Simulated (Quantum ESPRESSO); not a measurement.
# Band extrema and thermoelectric coefficients of YSb (invented, zincblende type), part 4 of 5

Wanted: the gap, valleys, effective masses and constant-relaxation-time transport of YSb (invented, zincblende type).

Quantum ESPRESSO 7.5; DFT PBE, scalar-relativistic, plane waves, SSSP efficiency pseudopotentials.

So far, gap on the ground-state mesh (eV): step 2 (a first look on a coarse mesh) 1.60; step 3 (relaxation) 1.47. The relaxed cell has a = 6.950 Å (conventional setting).

**5. Band mesh and path**

Transport needs the bands over the whole zone. They are solved at fixed density on 16×16×16 points, with empty bands.

Contents of nscf.in:

```
&CONTROL
  verbosity = 'high'
  calculation = 'nscf'
  prefix      = 'x'
  outdir      = './tmp'
  pseudo_dir  = './pseudo'
/
&SYSTEM
  nbnd = 21
  ibrav       = 0
  nat         = 2
  ntyp        = 2
  ecutwfc     = 45.0
  ecutrho     = 360.0
  occupations = 'fixed'
/
&ELECTRONS
  diago_full_acc = .true.
  diago_thr_init = 1.0d-9
  conv_thr         = 1.0d-12
  mixing_beta      = 0.7
  electron_maxstep = 100
/
ATOMIC_SPECIES
 Y      88.9058  Y.upf
 Sb    121.7600  Sb.upf
CELL_PARAMETERS angstrom
     0.000000000    3.474765714    3.474765714
     3.474765714    0.000000000    3.474765714
     3.474765714    3.474765714    0.000000000
ATOMIC_POSITIONS crystal
 Y      0.000000000   0.000000000   0.000000000
 Sb     0.250000000   0.250000000   0.250000000
K_POINTS automatic
 16 16 16 0 0 0
```

Launch:

```
OMP_NUM_THREADS=1 mpirun -n 4 pw.x -nk 4 -in nscf.in > nscf.out
```

What it wrote:

```text
[banner, memory and clock lines left out]
Program PWSCF v.7.5

     Atomic positions and unit cell read from directory:
     ./tmp/x.save/

     Message from routine setup:
     using ibrav=0 with symmetry is DISCOURAGED, use correct ibrav instead

     G-vector sticks info

     bravais-lattice index     =            0
     lattice parameter (alat)  =       9.2862  a.u.
     unit-cell volume          =     566.2434 (a.u.)^3
     number of atoms/cell      =            2
     number of atomic types    =            2
     number of electrons       =        26.00
     number of Kohn-Sham states=           21
     kinetic-energy cutoff     =      45.0000  Ry
     charge density cutoff     =     360.0000  Ry
     Exchange-correlation=  SLA  PW   PBX  PBC
                           (   1   4   3   4   0   0   0)

     celldm(1)=   9.286229  celldm(2)=   0.000000  celldm(3)=   0.000000
     celldm(4)=   0.000000  celldm(5)=   0.000000  celldm(6)=   0.000000

     crystal axes: (cart. coord. in units of alat)
               a(1) = (   0.000000   0.707107   0.707107 )
               a(2) = (   0.707107   0.000000   0.707107 )
               a(3) = (   0.707107   0.707107   0.000000 )

     reciprocal axes: (cart. coord. in units 2 pi/alat)
               b(1) = ( -0.707107  0.707107  0.707107 )
               b(2) = (  0.707107 -0.707107  0.707107 )
               b(3) = (  0.707107  0.707107 -0.707107 )

     PseudoPot. # 1 for Y  read from file:
     ./pseudo/Y.upf
     Pseudo is Ultrasoft + core correction, Zval = 11.0
     Using radial grid of  885 points,  6 beta functions with:
                l(1) =   0
                l(2) =   0
                l(3) =   1
                l(4) =   1
                l(5) =   2
                l(6) =   2
     Q(r) pseudized with  6 coefficients,  rinner =    1.200   1.200   1.200
                                                       1.200   1.200

     PseudoPot. # 2 for Sb read from file:
     ./pseudo/Sb.upf
     Pseudo is Ultrasoft + core correction, Zval = 15.0
     Using radial grid of  891 points,  6 beta functions with:
                l(1) =   0
                l(2) =   0
                l(3) =   1
                l(4) =   1
                l(5) =   2
                l(6) =   2
     Q(r) pseudized with  8 coefficients,  rinner =    1.350   1.350   1.350
                                                       1.350   1.350

     atomic species   valence    mass     pseudopotential
     Y                11.00    88.90580     Y ( 1.00)
     Sb               15.00   121.76000     Sb( 1.00)

     24 Sym. Ops. (no inversion) found

   Cartesian axes

     site n.     atom                  positions (alat units)
         1        Y      tau(   1) = (   0.0000000   0.0000000   0.0000000  )
         2        Sb     tau(   2) = (   0.3535534   0.3535534   0.3535534  )

   Crystallographic axes

     site n.     atom                  positions (cryst. coord.)
         1        Y      tau(   1) = (  0.0000000  0.0000000  0.0000000  )
         2        Sb     tau(   2) = (  0.2500000  0.2500000  0.2500000  )

     number of k points=   145
                       cart. coord. in units 2pi/alat
        k(    1) = (   0.0000000   0.0000000   0.0000000), wk =   0.0004883
        k(    2) = (   0.0441942   0.0441942  -0.0441942), wk =   0.0039062
        k(    3) = (   0.0883883   0.0883883  -0.0883883), wk =   0.0039062
        k(    4) = (   0.1325825   0.1325825  -0.1325825), wk =   0.0039062
        k(    5) = (   0.1767767   0.1767767  -0.1767767), wk =   0.0039062
        k(    6) = (   0.2209709   0.2209709  -0.2209709), wk =   0.0039062
        [...]

                       cryst. coord.
        k(    1) = (   0.0000000   0.0000000   0.0000000), wk =   0.0004883
        k(    2) = (   0.0000000   0.0000000   0.0625000), wk =   0.0039062
        k(    3) = (   0.0000000   0.0000000   0.1250000), wk =   0.0039062
        k(    4) = (  -0.0000000  -0.0000000   0.1875000), wk =   0.0039062
        k(    5) = (   0.0000000   0.0000000   0.2500000), wk =   0.0039062
        k(    6) = (   0.0000000   0.0000000   0.3125000), wk =   0.0039062
        [...]

     Dense  grid:    65427 G-vectors     FFT dimensions: (  60,  60,  60)

     Smooth grid:    23049 G-vectors     FFT dimensions: (  40,  40,  40)

     Dynamical RAM for                 wfc:       0.92 MB

     Dynamical RAM for     wfc (w. buffer):       0.92 MB

     Dynamical RAM for           str. fact:       2.00 MB

     Dynamical RAM for           local pot:       0.00 MB

     Dynamical RAM for          nlocal pot:       1.59 MB

     Dynamical RAM for                qrad:       3.05 MB

     Dynamical RAM for          rho,v,vnew:       7.94 MB

     Dynamical RAM for           G-vectors:       3.92 MB

     Dynamical RAM for          h,s,v(r/c):       0.08 MB

     Dynamical RAM for          <psi|beta>:       0.01 MB

     Dynamical RAM for                 psi:       1.85 MB

     Dynamical RAM for                hpsi:       1.85 MB

     Dynamical RAM for                spsi:       1.85 MB

     Dynamical RAM for      wfcinit/wfcrot:       1.86 MB

     Dynamical RAM for           addusdens:      47.42 MB

     Check: negative core charge=   -0.000004

     The potential is recalculated from file :
     ./tmp/x.save/charge-density

     negative rho (up, down):  4.255E-02 0.000E+00
     Starting wfcs are   22 randomized atomic wfcs

     Band Structure Calculation
     Davidson diagonalization with overlap

     Computing kpt #:     1  of    37 on this pool

     Computing kpt #:     2  of    37 on this pool

     Computing kpt #:     3  of    37 on this pool

     Computing kpt #:     4  of    37 on this pool

     Computing kpt #:     5  of    37 on this pool

     Computing kpt #:     6  of    37 on this pool

     Computing kpt #:     7  of    37 on this pool

     Computing kpt #:     8  of    37 on this pool

     Computing kpt #:     9  of    37 on this pool

     Computing kpt #:    10  of    37 on this pool

     Computing kpt #:    11  of    37 on this pool

     Computing kpt #:    12  of    37 on this pool

     Computing kpt #:    13  of    37 on this pool

     Computing kpt #:    14  of    37 on this pool

     Computing kpt #:    15  of    37 on this pool

     Computing kpt #:    16  of    37 on this pool

[...]
Computing kpt #:    30  of    37 on this pool

     Computing kpt #:    31  of    37 on this pool

     Computing kpt #:    32  of    37 on this pool

     Computing kpt #:    33  of    37 on this pool

     Computing kpt #:    34  of    37 on this pool

     Computing kpt #:    35  of    37 on this pool

     Computing kpt #:    36  of    37 on this pool

     Computing kpt #:    37  of    37 on this pool

     ethr =  1.00E-09,  avg # of iterations = 27.7

     End of band structure calculation

          k = 0.0000 0.0000 0.0000 (  2891 PWs)   bands (ev):

   -37.1504 -21.4864 -21.4864 -21.4864 -21.4623 -21.4623 -17.1022 -17.1022
   -17.1022  -2.6496   4.7351   4.7351   4.7351   8.0042   8.0042   8.0561
    11.3880  11.3880  11.3880  12.3846  12.3846

          k = 0.0442 0.0442-0.0442 (  2846 PWs)   bands (ev):

   -37.1504 -21.4863 -21.4863 -21.4860 -21.4622 -21.4622 -17.1037 -17.1024
   -17.1024  -2.6310   4.6612   4.7457   4.7457   7.9864   7.9864   8.1841
    11.1934  11.3772  11.3772  12.2968  12.4036

          k = 0.0884 0.0884-0.0884 (  2842 PWs)   bands (ev):

   -37.1503 -21.4860 -21.4860 -21.4851 -21.4622 -21.4622 -17.1083 -17.1032
   -17.1032  -2.5774   4.4751   4.7753   4.7753   7.9451   7.9451   8.5211
    10.7066  11.2945  11.2945  12.1041  12.5046

          k = 0.1326 0.1326-0.1326 (  2869 PWs)   bands (ev):

   -37.1502 -21.4857 -21.4857 -21.4837 -21.4623 -21.4623 -17.1151 -17.1043
   -17.1043  -2.4956   4.2440   4.8176   4.8176   7.9085   7.9085   8.9530
    10.1076  11.0786  11.0786  11.9369  12.7347

     [... levels at further points cut ...]
          k =-0.7071 0.3536 0.0000 (  2872 PWs)   bands (ev):

   -37.1494 -21.4827 -21.4822 -21.4766 -21.4627 -21.4620 -17.1406 -17.1217
   -17.1185  -1.9400   4.1183   4.1868   5.1726   6.7970   7.9229   8.4303
     8.9669   9.7275  12.8653  12.8792  13.1153

     highest occupied, lowest unoccupied level (ev):     5.2493    6.7178

     XML data file, pseudopotentials, collected wavefunctions
```

Wall time 8 s (4 MPI ranks of AMD EPYC 9R45 (Zen 5), shared host); peak memory 0.12 GiB.

This step gave:

```yaml
gap_on_the_band_mesh: 1.468 eV
```

**6. Bands along a path**

Eigenvalues along a path through the zone show the dispersion between the points of the mesh.

A path through the symmetry points, for the eye.

bands.in, as its differences from nscf.in of step 5:

```diff
@@ -2,3 +2,3 @@
   verbosity = 'high'
-  calculation = 'nscf'
+  calculation = 'bands'
   prefix      = 'x'
@@ -33,3 +33,12 @@
  Sb     0.250000000   0.250000000   0.250000000
-K_POINTS automatic
- 16 16 16 0 0 0
+K_POINTS crystal
+ 50
+   0.000000000  0.000000000  0.000000000 1
+  -0.062500000 -0.062500000  0.000000000 1
+  -0.125000000 -0.125000000  0.000000000 1
+  -0.187500000 -0.187500000  0.000000000 1
+  -0.250000000 -0.250000000  0.000000000 1
+  -0.312500000 -0.312500000  0.000000000 1
+  -0.375000000 -0.375000000  0.000000000 1
+  -0.437500000 -0.437500000  0.000000000 1
+      [... 42 more points cut here ...]
```

Launch:

```
OMP_NUM_THREADS=1 mpirun -n 4 pw.x -nk 4 -in bands.in > bands.out
```

What it wrote:

```text
[banner, memory and clock lines left out]
Program PWSCF v.7.5

     Atomic positions and unit cell read from directory:
     ./tmp/x.save/

     Message from routine setup:
     using ibrav=0 with symmetry is DISCOURAGED, use correct ibrav instead

     G-vector sticks info

     bravais-lattice index     =            0
     lattice parameter (alat)  =       9.2862  a.u.
     unit-cell volume          =     566.2434 (a.u.)^3
     number of atoms/cell      =            2
     number of atomic types    =            2
     number of electrons       =        26.00
     number of Kohn-Sham states=           21
     kinetic-energy cutoff     =      45.0000  Ry
     charge density cutoff     =     360.0000  Ry
     Exchange-correlation=  SLA  PW   PBX  PBC
                           (   1   4   3   4   0   0   0)

     celldm(1)=   9.286229  celldm(2)=   0.000000  celldm(3)=   0.000000
     celldm(4)=   0.000000  celldm(5)=   0.000000  celldm(6)=   0.000000

     crystal axes: (cart. coord. in units of alat)
               a(1) = (   0.000000   0.707107   0.707107 )
               a(2) = (   0.707107   0.000000   0.707107 )
               a(3) = (   0.707107   0.707107   0.000000 )

     reciprocal axes: (cart. coord. in units 2 pi/alat)
               b(1) = ( -0.707107  0.707107  0.707107 )
               b(2) = (  0.707107 -0.707107  0.707107 )
               b(3) = (  0.707107  0.707107 -0.707107 )

     PseudoPot. # 1 for Y  read from file:
     ./pseudo/Y.upf
     Pseudo is Ultrasoft + core correction, Zval = 11.0
     Using radial grid of  885 points,  6 beta functions with:
                l(1) =   0
                l(2) =   0
                l(3) =   1
                l(4) =   1
                l(5) =   2
                l(6) =   2
     Q(r) pseudized with  6 coefficients,  rinner =    1.200   1.200   1.200
                                                       1.200   1.200

     PseudoPot. # 2 for Sb read from file:
     ./pseudo/Sb.upf
     Pseudo is Ultrasoft + core correction, Zval = 15.0
     Using radial grid of  891 points,  6 beta functions with:
                l(1) =   0
                l(2) =   0
                l(3) =   1
                l(4) =   1
                l(5) =   2
                l(6) =   2
     Q(r) pseudized with  8 coefficients,  rinner =    1.350   1.350   1.350
                                                       1.350   1.350

     atomic species   valence    mass     pseudopotential
     Y                11.00    88.90580     Y ( 1.00)
     Sb               15.00   121.76000     Sb( 1.00)

     24 Sym. Ops. (no inversion) found

   Cartesian axes

     site n.     atom                  positions (alat units)
         1        Y      tau(   1) = (   0.0000000   0.0000000   0.0000000  )
         2        Sb     tau(   2) = (   0.3535534   0.3535534   0.3535534  )

   Crystallographic axes

     site n.     atom                  positions (cryst. coord.)
         1        Y      tau(   1) = (  0.0000000  0.0000000  0.0000000  )
         2        Sb     tau(   2) = (  0.2500000  0.2500000  0.2500000  )

     number of k points=    50
                       cart. coord. in units 2pi/alat
        k(    1) = (   0.0000000   0.0000000   0.0000000), wk =   0.0400000
        k(    2) = (   0.0000000   0.0000000  -0.0883883), wk =   0.0400000
        k(    3) = (   0.0000000   0.0000000  -0.1767767), wk =   0.0400000
        k(    4) = (   0.0000000   0.0000000  -0.2651650), wk =   0.0400000
        k(    5) = (   0.0000000   0.0000000  -0.3535534), wk =   0.0400000
        k(    6) = (  -0.0000000  -0.0000000  -0.4419417), wk =   0.0400000
        [...]

                       cryst. coord.
        k(    1) = (   0.0000000   0.0000000   0.0000000), wk =   0.0400000
        k(    2) = (  -0.0625000  -0.0625000   0.0000000), wk =   0.0400000
        k(    3) = (  -0.1250000  -0.1250000   0.0000000), wk =   0.0400000
        k(    4) = (  -0.1875000  -0.1875000   0.0000000), wk =   0.0400000
        k(    5) = (  -0.2500000  -0.2500000   0.0000000), wk =   0.0400000
        k(    6) = (  -0.3125000  -0.3125000  -0.0000000), wk =   0.0400000
        [...]

     Dense  grid:    65427 G-vectors     FFT dimensions: (  60,  60,  60)

     Smooth grid:    23049 G-vectors     FFT dimensions: (  40,  40,  40)

     Dynamical RAM for                 wfc:       0.92 MB

     Dynamical RAM for     wfc (w. buffer):       0.92 MB

     Dynamical RAM for           str. fact:       2.00 MB

     Dynamical RAM for           local pot:       0.00 MB

     Dynamical RAM for          nlocal pot:       1.59 MB

     Dynamical RAM for                qrad:       3.05 MB

     Dynamical RAM for          rho,v,vnew:       7.94 MB

     Dynamical RAM for           G-vectors:       3.92 MB

     Dynamical RAM for          h,s,v(r/c):       0.08 MB

     Dynamical RAM for          <psi|beta>:       0.01 MB

     Dynamical RAM for                 psi:       1.85 MB

     Dynamical RAM for                hpsi:       1.85 MB

     Dynamical RAM for                spsi:       1.85 MB

     Dynamical RAM for      wfcinit/wfcrot:       1.86 MB

     Dynamical RAM for           addusdens:      47.42 MB

     Check: negative core charge=   -0.000004

     The potential is recalculated from file :
     ./tmp/x.save/charge-density

     negative rho (up, down):  4.255E-02 0.000E+00
     Starting wfcs are   22 randomized atomic wfcs

     Band Structure Calculation
     Davidson diagonalization with overlap

     Computing kpt #:     1  of    13 on this pool

     Computing kpt #:     2  of    13 on this pool

     Computing kpt #:     3  of    13 on this pool

     Computing kpt #:     4  of    13 on this pool

     Computing kpt #:     5  of    13 on this pool

     Computing kpt #:     6  of    13 on this pool

     Computing kpt #:     7  of    13 on this pool

     Computing kpt #:     8  of    13 on this pool

     Computing kpt #:     9  of    13 on this pool

     Computing kpt #:    10  of    13 on this pool

     Computing kpt #:    11  of    13 on this pool

     Computing kpt #:    12  of    13 on this pool

     Computing kpt #:    13  of    13 on this pool

     ethr =  1.00E-09,  avg # of iterations = 28.4

     End of band structure calculation

          k = 0.0000 0.0000 0.0000 (  2891 PWs)   bands (ev):

   -37.1504 -21.4864 -21.4864 -21.4864 -21.4623 -21.4623 -17.1022 -17.1022
   -17.1022  -2.6496   4.7351   4.7351   4.7351   8.0042   8.0042   8.0561
    11.3880  11.3880  11.3880  12.3846  12.3846

          k = 0.0000 0.0000-0.0884 (  2846 PWs)   bands (ev):

   -37.1503 -21.4861 -21.4861 -21.4860 -21.4623 -21.4622 -17.1038 -17.1028
   -17.1028  -2.6248   4.6398   4.7483   4.7483   7.9350   8.0237   8.2276
    11.2459  11.2459  11.3940  12.1467  12.4699

          k = 0.0000 0.0000-0.1768 (  2858 PWs)   bands (ev):

   -37.1502 -21.4857 -21.4857 -21.4851 -21.4624 -21.4621 -17.1084 -17.1045
   -17.1045  -2.5533   4.4081   4.7881   4.7881   7.7470   8.0802   8.6844
    10.8846  10.8846  11.2335  11.7744  12.7109

          k = 0.0000 0.0000-0.2652 (  2878 PWs)   bands (ev):

   -37.1501 -21.4851 -21.4851 -21.4836 -21.4625 -21.4620 -17.1152 -17.1072
   -17.1072  -2.4438   4.1332   4.8534   4.8534   7.4904   8.1680   9.3182
    10.4148  10.4148  10.5603  11.8402  13.0929

     [... levels at further points cut ...]
          k = 0.0000 0.0000-0.7071 (  2874 PWs)   bands (ev):

   -37.1494 -21.4821 -21.4821 -21.4773 -21.4632 -21.4616 -17.1440 -17.1184
   -17.1184  -1.9389   3.4276   5.2493   5.2493   6.7178   7.8995   8.6000
     8.7622   8.7622  12.1082  12.7948  14.8462

     XML data file, pseudopotentials, collected wavefunctions
```

Wall time 4.2 s (4 MPI ranks); peak memory 0.12 GiB.

Electronic bands along the path, in eV, zero at the Fermi or highest occupied level of the dense run; v1 is the highest filled band, c1 the lowest empty one:

| point | v3 | v2 | v1 | c1 | c2 | c3 | c4 |
| --- | --- | --- | --- | --- | --- | --- | --- |
| Γ | -0.51 | -0.51 | -0.51 | 2.75 | 2.75 | 2.81 | 6.14 |
| halfway | -1.37 | -0.31 | -0.31 | 1.97 | 3.03 | 4.51 | 4.67 |
| X | -1.82 | 0.00 | 0.00 | 1.47 | 2.65 | 3.35 | 3.51 |
| halfway | -1.73 | -0.22 | -0.02 | 1.50 | 2.69 | 3.17 | 3.73 |
| U | -1.47 | -0.67 | -0.07 | 1.65 | 2.87 | 2.91 | 3.99 |
| jump to K | -1.47 | -0.67 | -0.07 | 1.65 | 2.87 | 2.91 | 3.99 |
| halfway | -1.30 | -0.52 | -0.31 | 2.42 | 2.89 | 3.56 | 4.54 |
| Γ | -0.51 | -0.51 | -0.51 | 2.75 | 2.75 | 2.81 | 6.14 |
| halfway | -1.23 | -0.39 | -0.39 | 2.66 | 2.66 | 3.96 | 4.42 |
| L | -1.67 | -0.29 | -0.29 | 2.79 | 2.99 | 2.99 | 4.34 |
| halfway | -1.42 | -0.72 | -0.18 | 2.12 | 2.78 | 3.03 | 4.21 |
| W | -1.13 | -1.06 | -0.08 | 1.55 | 2.67 | 3.18 | 3.72 |
| halfway | -1.63 | -0.39 | -0.04 | 1.51 | 2.66 | 3.21 | 3.61 |
| X | -1.82 | 0.00 | 0.00 | 1.47 | 2.65 | 3.35 | 3.51 |

The electronic bands as a text plot (rows in eV, shown from -1.8 to 4.7 only):

```
    4.5 |     ++           +    +++         ++++++   +++++++
    4.2 |       ++            ++                 ++++++     +
    4.0 |    +    +      +++++   ++         +          ++    ++
    3.7 |       ++ ++ +++                  +             ++++++++
    3.4 |  ++      +++          +  ++        ++                ++
    3.2 |       +++   +++  +++++         ++    +       +++++++++
    2.9 |+++++++   ++    ++   +++++  ++++      ++++++++
    2.6 |++++        ++++  +++     ++++++++++++   +++  ++++++++++
    2.4 |    +              +++++++                  +
    2.1 |     ++                                      +
    1.8 |       ++         +                           ++
    1.5 |         +++++++++                              ++++++++
    1.3 |
    1.0 |
    0.7 |
    0.5 |
    0.2 |
   -0.1 |         ************                        ***********
   -0.3 |  *******     **     *******      ***********       **
   -0.6 |**              **   ***    ******          **
   -0.9 |  **              ***     **    ***           **  **
   -1.1 |    *             ***   **         *           ****
   -1.4 |     **         **   ***            **      ***    *
   -1.7 |       *********                      ******        ****
         Γ           X  U|K            Γ         L        W     X
```

On this path the gap is direct, 1.47 eV, with the valence top at X and the conduction bottom at X.

(Continued in part 5 of 5.)

[Launcher and loader lines and one remark on files are left out of these logs.]

[Logs are printed without paths, hosts, clocks, repeated set-up lines and the standing remarks that a program may print on its own settings, such as how far it seeks lower states.]

[Hosts, paths, dates, database ids (printed as entryN), source tags and the programs' standing remarks are cut or masked in the printed files.]
